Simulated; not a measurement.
# One crystal, many levels of theory: Ga2S3 (alpha (ferroelectric) quintuple layer)

Aim: the gap of Ga2S3 (alpha (ferroelectric) quintuple layer) at several levels of theory on one structure, with the time that each takes.

Method: density functionals, hybrids and G0W0, plane waves, PAW.

## (1) The starting structure

The cell holds 5 atoms: 3 S and 2 Ga. Cell: a = 3.646 Å, b = 3.646 Å, c = 35.100 Å, α = 90.0°, β = 90.0°, γ = 120.0°. Vacuum lies along c.

The structure was relaxed with PBE. The runs that relaxed it are not among those shown. The Coulomb interaction is cut off across the vacuum.

## (2) PBE on the 6×6×1 mesh

Levels along a band path, at the cheap level, show where the edges lie and whether the meshes to come will hold them.

This step: DFT, PBE, plane waves, PAW; PAW set soft_1.

The input, input.yaml:

```yaml
crystal:
  lattice:
    - [3.6458057, 0.0, 0.0]
    - [-1.82290285, 3.1573603534, 0.0]
    - [0.0, 0.0, 35.1]
  atoms:
    - { symbol: S, position: [0.0, 0.0, 0.5847783428] }
    - { symbol: Ga, position: [0.3333333333, 0.6666666667, 0.5548184617] }
    - { symbol: S, position: [0.3333333333, 0.6666666667, 0.4916661319] }
    - { symbol: Ga, position: [0.6666666667, 0.3333333333, 0.4476090537] }
    - { symbol: S, position: [0.0, 0.0, 0.4152216572] }
  periodic: [true, true, false]
kpoints:
  mp_grid: { grid: [6, 6, 1] }
  band_path:
    path:
      - [0, 0, 0]
      - [0.5, 0, 0]
      - [0.3333333333333, 0.3333333333333, 0]
      - [0, 0, 0]
    npoints: 10
hamiltonian:
  xc: pbe
  pseudopotentials: { kind: paw, paw: { folder: soft_1 } }
scf:
  occupations: { method: fermi_dirac, width: 0.02 }
  n_extra_bands: 5
output:
  eigenvalues: true
  write_density: true
  write_potential: true
  elf: true
  volumetric_format: npy
```

Launch:

```
$ dft run input.yaml --threads 4 --pin off --max-ram 17510MiB --backend cpu --events-out ev --progress --plain --runs-dir out
```

Numbers of over 12 decimals in the logs are rounded to 6 here.

Log:

```text
scf.n_extra_bands = 5 over 22 filled bands (N_el = 44.0): the run solves 27 bands
Engine: dft, aarch64-unknown-linux-gnu
Pseudopotentials: kind: paw
Pseudopotential: S, paw, valence charge 6, recommended cutoff 420 eV (normal), soft_1/S.paw
Pseudopotential: Ga, paw, valence charge 13, recommended cutoff 420 eV (normal), soft_1/Ga.paw
Functional definition: PBE
  parameter kappa = 0.804
  parameter beta = 0.066725
  exchange = pbe_x(kappa = kappa, mu = beta*pi^2/3)
  correlation = pbe_c(beta = beta)
Crystal: 5 atoms, lattice volume = 404.040 Å³
Basis set: ecut = 420 eV, 7797 PW (Γ)
Bands: 27, of which v1, the nominal top of the filled ones, is band 22 counted from 1 (21 counted from 0)
Symmetry: 6 space group operations
Space group: P3m1 (ITA 156), of the structure as read, at distance tolerance 7.4e-5 Å
k-points: 7 of 36 (time reversal used)
Non-local potential: S, projectors of the file, l = 0: 2, l = 1: 2, l = 2: 1
Non-local potential: Ga, projectors of the file, l = 0: 2, l = 1: 2, l = 2: 3, l = 3: 1
PAW form: soft (Blöchl's): semilocal exchange-correlation on the pseudo side does not see the compensation charge
PAW one-centre angular grid: S, 110 points (default); XC on 64 Gauss nodes
PAW one-centre angular grid: Ga, 590 points (default); XC on 64 Gauss nodes
Initial density: superposition of atomic densities (neutral atoms: chi_scale 0, normalization atom)
Initial wavefunctions: pseudopotential atomic-orbital guess
Functional: x = pbe(κ = 0.804, μ = 0.219515), c = pbe(β = 0.066725)
SCF iter   1: F=—  HF=-10276.095305 eV  |F-HF|=—  |Δ(HF+E_count)|=         —  Δρ=2.53e-2  dr2=3.52e0  ethr=3.10e-3  ⟨swp⟩=14.9  Hψ=1512  notcnv=0
preconditioner: auto → Resta (q_TF=auto, 1.885 Å⁻¹)  ε∞=1.9  [insulator: Δε(μ)=2.481 eV  Ē_g=13.289 eV  σ=0.020 eV  W_gap=1.00  n_scr=20 (ndim 8)  ℏωp=12.3 eV  f_vac=0.721  D(μ)=0.00/eV (n_scr^D=0)  ε∞_Penn≈1.9  vacuum switching on, ρ_ref=1.3e-2 e/Å³]
SCF iter   2: F=—  HF=-10275.443927 eV  |F-HF|=—  |Δ(HF+E_count)|=   6.51e-1  Δρ=1.27e-2  dr2=2.40e0  ethr=3.10e-3  ⟨swp⟩=5.1  Hψ=532  notcnv=0  defer=7
SCF iter   3: F=—  HF=-10275.465162 eV  |F-HF|=—  |Δ(HF+E_count)|=   2.12e-2  Δρ=9.41e-3  dr2=2.14e0  ethr=3.10e-3  ⟨swp⟩=4.4  Hψ=350  notcnv=0  defer=6
SCF iter   4: F=—  HF=-10275.246593 eV  |F-HF|=—  |Δ(HF+E_count)|=   2.19e-1  Δρ=4.46e-3  dr2=7.69e-2  ethr=3.10e-3  ⟨swp⟩=3.4  Hψ=305  notcnv=0  defer=7
SCF iter   5: F=—  HF=-10275.242295 eV  |F-HF|=—  |Δ(HF+E_count)|=   4.30e-3  Δρ=1.08e-3  dr2=8.22e-3  ethr=1.75e-4  ⟨swp⟩=4.4  Hψ=447  notcnv=0  defer=7
SCF iter   6: F=—  HF=-10275.242104 eV  |F-HF|=—  |Δ(HF+E_count)|=   1.91e-4  Δρ=3.40e-4  dr2=1.44e-3  ethr=1.87e-5  ⟨swp⟩=4.9  Hψ=434  notcnv=0  defer=7
SCF iter   7: F=—  HF=-10275.241940 eV  |F-HF|=—  |Δ(HF+E_count)|=   1.64e-4  Δρ=1.45e-4  dr2=6.64e-5  ethr=3.28e-6  ⟨swp⟩=3.3  Hψ=350  notcnv=0  defer=7
SCF iter   8: F=—  HF=-10275.242007 eV  |F-HF|=—  |Δ(HF+E_count)|=   6.74e-5  Δρ=3.82e-5  dr2=1.94e-5  ethr=1.51e-7  ⟨swp⟩=3.4  Hψ=470  notcnv=0  defer=7
SCF iter   9: F=—  HF=-10275.242009 eV  |F-HF|=—  |Δ(HF+E_count)|=   1.96e-6  Δρ=1.63e-5  dr2=1.45e-6  ethr=4.40e-8  ⟨swp⟩=2.1  Hψ=354  notcnv=0  defer=7
SCF iter  10: F=—  HF=-10275.242010 eV  |F-HF|=—  |Δ(HF+E_count)|=   8.28e-7  Δρ=6.59e-6  dr2=2.16e-7  ethr=3.29e-9  ⟨swp⟩=3.0  Hψ=429  notcnv=0  defer=7
SCF iter  11: F=-10275.242010 eV  HF=-10275.242010 eV  |F-HF|=3.87e-9  |Δ(HF+E_count)|=   9.31e-8  Δρ=1.43e-6  dr2=1.60e-8  ethr=2.27e-10  ⟨swp⟩=16.9  Hψ=970  notcnv=0
SCF 1 converged in 11 iterations: F = -10275.242010 eV  dr2 = 1.60e-8
[...]
NSCF: frozen V_eff on 31 k-points
WARN: The output density's exchange-correlation potential varies sharply where the density is thin. Do not read a vacuum level from v_tot or v_xc, or from such a field of the output density. On a cell that repeats whose density bears no net charge and no dipole along the vacuum's axis use v_es (v_loc + v_h of the components); under efield.dipole_correction with no amplitude use v_es + v_field, which holds any externa [...]
SCF converged after 11 iterations
Free energy (F): -10275.242010 eV
Harris-Foulkes:  -10275.242010 eV  (|F-HF|=3.87e-9)
Internal energy: -10275.242010 eV  (E = F + TS)
E sigma→0 (E₀):  -10275.242010 eV
Fermi energy:    -5.279581 eV
--- Per-component energies (eV) ---
  E_band       = -684.335845
  E_kinetic    = 537.954787
  E_local      = -98898.530027  (includes V_loc(G=0)·N_el)
  E_nonlocal   = -78.545577
  E_hartree    = 49482.721977
  E_xc         = -390.831538
  E_vxc        = -356.891634  (∫ρ·V_xc dr)
  E_paw        = -5814.806681  (= ΣΔE_a)
  E_vpaw       = -853.771655  (= ΣTr[D̂ρ^β])
  E_aug_tail   = -0.000422  (compensation charges beyond the density's cutoff)
  E_ewald      = 44886.795469
  E_smearing   = -0.000000  (= −TS)
  E_closure    = -0.000000  (closes the sum)
  Σ components = -10275.242010   (vs F -10275.242010, Δ=0.00e0)
--- Band table (eV; the first three rows and the last of 7) ---
  k-point 0: bands = [... 18 lower, -6.4486, -6.4486, -6.3178, -6.3178, -4.4746, -3.2067, -1.6441 (-1.6441°), -1.1248, ... 1 higher]
  k-point 1: bands = [... 18 lower, -7.2608, -7.1446, -6.8269, -6.1204, -3.5697, -2.7254, -1.8003 (-1.8003°), -0.8297, ... 1 higher]
  k-point 2: bands = [... 18 lower, -7.9891, -7.8760, -6.9382, -6.2622, -3.9867, -3.4186, -2.3134, -0.6630, ... 1 higher]
  k-point 6: bands = [... 18 lower, -8.7531, -8.4566, -7.9700, -6.4649, -3.5364, -2.8322, -1.3622, -0.3731, ... 1 higher]
  ° read free of the cell's end (the report's vacuum.weakly_bound_levels)
```

Elapsed: 7 s, on 4 threads of Arm Neoverse V2, shared host; peak memory 0.63 GiB.

Numbers from this step:

* filled bands: 22
* gap: 1.646 eV
* valence top at: k = (0.150, 0.000, 0.000)
* conduction bottom at: Γ
* least direct gap: 1.843 eV
* cell height: 35.1 Å
* thickness between outer atoms: 5.951 Å
* ionisation potential (top face): 5.426 eV
* electron affinity (top face): 3.780 eV

The gap is indirect, with the least direct gap 0.20 eV higher.

## (3) PBE+SOC on the 9×9×1 mesh

Spin-orbit coupling can split or shift the edges; a non-collinear run measures by how much.

This step: DFT, PBE with spin-orbit coupling, plane waves, PAW; PAW set soft_1.

input.yaml: that of step 2 with these lines changed.

```diff
@@ -13,3 +13,3 @@
 kpoints:
-  mp_grid: { grid: [6, 6, 1] }
+  mp_grid: { grid: [9, 9, 1] }
   band_path:
@@ -23,11 +23,10 @@
   xc: pbe
-  pseudopotentials: { kind: paw, paw: { folder: soft_1 } }
+  pseudopotentials: { kind: paw_fr, paw: { folder: soft_1 } }
 scf:
-  occupations: { method: fermi_dirac, width: 0.02 }
-  n_extra_bands: 5
+  occupations: { method: fixed }
+  n_extra_bands: 10
+magnetization:
+  noncollinear: true
+  spin_orbit: true
 output:
   eigenvalues: true
-  write_density: true
-  write_potential: true
-  elf: true
-  volumetric_format: npy
```

Log:

```text
[...]
non-collinear run that drives no moment, with spin-orbit: no starting moment large enough to seed its density (crystal.atoms[].spin), no starting occupations that ask for one, no magnetisation constraint and no magnetic field, so the semilocal B_xc is pinned to zero
Crystal: 5 atoms, lattice volume = 404.040 Å³
Basis set: ecut = 420 eV, 7797 PW (Γ)
Bands: 54, of which v1, the nominal top of the filled ones, is band 44 counted from 1 (43 counted from 0)
Symmetry: 6 space group operations + 6 with time reversal
[...]
k-points: 12 of 81 (time reversal used)
Projection manifold: j_resolved (fully-relativistic pseudo-atomic orbitals)
[...]
site 1: m = (+0.0000, +0.0000, +0.0000) μB, |m| = 0.0000 μB  (R = 0.91 Å)
  site 2: m = (+0.0000, +0.0000, +0.0000) μB, |m| = 0.0000 μB  (R = 0.91 Å)
  site 3: m = (+0.0000, +0.0000, +0.0000) μB, |m| = 0.0000 μB  (R = 0.99 Å)
  site 4: m = (+0.0000, +0.0000, +0.0000) μB, |m| = 0.0000 μB  (R = 0.99 Å)
Free energy (F): -10275.426077 eV
[...]
Internal energy: -10275.426077 eV  (E = F + TS)
E sigma→0 (E₀):  -10275.426077 eV
Fermi energy:    -6.140944 eV
[...]
--- Band table (eV; the first three rows and the last of 12) ---
  k-point 0: bands = [... 40 lower, -6.3494, -6.3494, -6.2914, -6.2914, -4.4767, -4.4767, -3.2089, -3.2089, ... 6 higher]
  k-point 1: bands = [... 40 lower, -6.6058, -6.5924, -6.1411, -6.1409, -3.8858, -3.8800, -2.7759, -2.7558, ... 6 higher]
  k-point 2: bands = [... 40 lower, -6.9189, -6.8951, -6.1502, -6.1501, -3.5587, -3.5520, -2.9125, -2.9047, ... 6 higher]
  k-point 11: bands = [... 40 lower, -7.9829, -7.9624, -6.4748, -6.4607, -3.5420, -3.5355, -2.8441, -2.8248, ... 6 higher]
  ° read free of the cell's end (the report's vacuum.weakly_bound_levels)
[key lines of the parts left out:]
SCF converged after 11 iterations
Magnetization: |M| = 0.0000 μB,  M = (+0.0000, +0.0000, +0.0000) μB
```

Run time: 62 s. Hardware: 4 threads; peak memory 1.9 GiB.

This step gave:

```
filled bands                    : 44
gap                             : 1.646 eV
valence top at                  : k = (0.150, 0.000, 0.000)
conduction bottom at            : Γ
least direct gap                : 1.815 eV
cell height                     : 35.1 Å
thickness between outer atoms   : 5.951 Å
ionisation potential (top face) : 5.428 eV
electron affinity (top face)    : 3.782 eV
```

The gap is that of PBE.

## (4) r2SCAN on the 9×9×1 mesh

r2SCAN sits between gradient functionals and hybrids in what it does to gaps, at little more than semilocal cost.

This step: DFT, r2SCAN, plane waves, PAW; PAW set soft_1.

input.yaml, the sections that differ from step 3:

```yaml
kpoints:
  mp_grid: { grid: [9, 9, 1] }
  band_path:
    path:
      - [0.0, 0.0, 0.0]
      - [0.5, 0.0, 0.0]
      - [0.3333333333, 0.3333333333, 0.0]
      - [0.15, 0.0, 0.0]
    npoints: 1
hamiltonian:
  xc: r2scan
  pseudopotentials: { kind: paw, paw: { folder: soft_1 } }
scf:
  occupations: { method: fixed }
  n_extra_bands: 5
# crystal, output: as in step 3
# magnetization: removed
```

Log:

```text
[...]
Crystal: 5 atoms, lattice volume = 404.040 Å³
Basis set: ecut = 500 eV, 10363 PW (Γ), exchange–correlation on 108×108×1024 points (64 copies of the dense FFT grid, shifted against one another)
Bands: 27, of which v1, the nominal top of the filled ones, is band 22 counted from 1 (21 counted from 0)
Symmetry: 6 space group operations
[...]
k-points: 12 of 81 (time reversal used)
[...]
k-point 1: bands = [... 18 lower, -7.3767, -7.1816, -6.9080, -6.4448, -3.7410, -2.5531 (-2.5531°), -1.5187 (-1.5187°), -0.8011, ... 1 higher]
  k-point 2: bands = [... 18 lower, -7.8930, -7.7498, -7.1999, -6.4546, -3.4609, -2.7756, -1.8116 (-1.8116°), -0.4142, ... 1 higher]
  k-point 11: bands = [... 18 lower, -9.1295, -8.8515, -8.3053, -6.7524, -3.5154, -2.7342, -1.2424, -0.2024, ... 1 higher]
  ° read free of the cell's end (the report's vacuum.weakly_bound_levels)
[key lines of the parts left out:]
SCF converged after 10 iterations
Free energy (F): -10301.606592 eV
Fermi energy:    -6.444813 eV
```

Wall time 12 s (4 threads); peak memory 1.2 GiB.

This step gave:

```yaml
gap: 2.108 eV
valence_top_at: k = (0.150, 0.000, 0.000)
conduction_bottom_at: Γ
least_direct_gap: 2.323 eV
ionisation_potential_top_face: 5.652 eV
electron_affinity_top_face: 3.545 eV
```

The gap stands +0.46 eV against PBE.

## (5) HSE06 on the 6×6×1 mesh

The screened hybrid is the usual rung above semilocal functionals: a quarter of exact exchange, cut off beyond a few ångström.

This step: DFT, HSE06, plane waves, PAW; PAW set soft_1.

input.yaml: that of step 4 with these lines changed.

```diff
@@ -13,3 +13,3 @@
 kpoints:
-  mp_grid: { grid: [9, 9, 1] }
+  mp_grid: { grid: [6, 6, 1] }
   band_path:
@@ -22,3 +22,3 @@
 hamiltonian:
-  xc: r2scan
+  xc: hse06
   pseudopotentials: { kind: paw, paw: { folder: soft_1 } }
@@ -27,2 +27,3 @@
   n_extra_bands: 5
+  convergence: { dr2_threshold: 1.0e-10 }
 output:
```

Log:

```text
[...]
davidson cushion auto → on  (no smearing: the cushion is to keep the highest requested band from converging to the state above it; pin scf.eigensolver.cushion to override)
Crystal: 5 atoms, lattice volume = 404.040 Å³
Basis set: ecut = 420 eV, 7797 PW (Γ)
Bands: 27, of which v1, the nominal top of the filled ones, is band 22 counted from 1 (21 counted from 0)
Symmetry: 6 space group operations
[...]
k-points: 7 of 36 (time reversal used)
[...]
k-point 0: bands = [... 18 lower, -7.0930, -7.0930, -6.9837, -6.9837, -4.1607, -2.7507, -1.3284, -1.0407, ... 1 higher]
  k-point 1: bands = [... 18 lower, -7.9687, -7.8582, -7.5270, -6.7603, -3.2019, -2.2862, -1.4620, -0.6475, ... 1 higher]
  k-point 2: bands = [... 18 lower, -8.8118, -8.6538, -7.6321, -6.9219, -3.6935, -3.0587, -2.0086, -0.2874, ... 1 higher]
  k-point 6: bands = [... 18 lower, -9.6389, -9.3729, -8.7004, -7.1480, -3.2565, -2.3958, -0.9253, 0.0272, ... 1 higher]
  the weakly bound empty levels are not read free of the cell's end (exact_exchange)
[key lines of the parts left out:]
Free energy (F): -10277.978494 eV
Fermi energy:    -6.760296 eV
```

Elapsed: 1.8 min, on 4 threads; peak memory 5.6 GiB; 6.7 min of CPU time.

Numbers from this step:

```
gap                             : 2.599 eV
valence top at                  : k = (0.150, 0.000, 0.000)
conduction bottom at            : Γ
least direct gap                : 2.823 eV
ionisation potential (top face) : 5.957 eV
electron affinity (top face)    : 3.358 eV
```

The gap stands +0.95 eV against PBE.

## (6) PBE0 on the 6×6×1 mesh

PBE0 differs from HSE06 by long-range exchange, so the pair shows what that tail is worth.

This step: DFT, PBE0, plane waves, PAW; PAW set soft_1.

input.yaml: that of step 5 with these lines changed.

```diff
@@ -22,3 +22,3 @@
 hamiltonian:
-  xc: hse06
+  xc: pbe0
   pseudopotentials: { kind: paw, paw: { folder: soft_1 } }
@@ -27,4 +27,7 @@
   n_extra_bands: 5
-  convergence: { dr2_threshold: 1.0e-10 }
 output:
   eigenvalues: true
+  write_density: true
+  write_potential: true
+  elf: true
+  volumetric_format: npy
```

Log:

```text
[...]
Crystal: 5 atoms, lattice volume = 404.040 Å³
Basis set: ecut = 420 eV, 7797 PW (Γ)
Bands: 27, of which v1, the nominal top of the filled ones, is band 22 counted from 1 (21 counted from 0)
Symmetry: 6 space group operations
[...]
k-points: 7 of 36 (time reversal used)
[...]
k-point 0: bands = [... 18 lower, -7.4620, -7.4620, -7.3434, -7.3434, -3.8433, -2.4215, -1.0316, -0.8106, ... 1 higher]
  k-point 1: bands = [... 18 lower, -8.3462, -8.2322, -7.9060, -7.1224, -2.8645, -1.9389, -1.1177, -0.4409, ... 1 higher]
  k-point 2: bands = [... 18 lower, -9.1986, -9.0345, -8.0137, -7.2894, -3.3589, -2.7112, -1.6565, 0.0565, ... 1 higher]
  k-point 6: bands = [... 18 lower, -10.0412, -9.7726, -9.0828, -7.5268, -2.9108, -2.0382, -0.5531, 0.3921, ... 1 higher]
  the weakly bound empty levels are not read free of the cell's end (exact_exchange)
[key lines of the parts left out:]
Free energy (F): -10278.626018 eV
Fermi energy:    -7.122390 eV
```

Run time: 1.7 min. Hardware: 4 threads; peak memory 5.6 GiB.

Numbers from this step:

```yaml
gap: 3.278 eV
valence_top_at: k = (0.150, 0.000, 0.000)
conduction_bottom_at: Γ
least_direct_gap: 3.500 eV
ionisation_potential_top_face: 6.311 eV
electron_affinity_top_face: 3.033 eV
```

The gap stands +1.63 eV against PBE.

[end of part 1 of 2]

[Paths, hosts, dates, memory and timing lines, banners, echoed tables and standing remarks are left out of the program output.]

[Logs are printed without paths, hosts, clocks, repeated set-up lines and the standing remarks that a program may print on its own settings, such as how far it seeks lower states.]

[Runs of the session that timed out or met a known fault of the program may be left out.]

[Cells called generated may have been cut or substituted from an entry of the Crystallography Open Database or the Materials Project.]

[Hosts, paths, dates, database ids (printed as entryN), source tags and the programs' standing remarks are cut or masked in the printed files.]
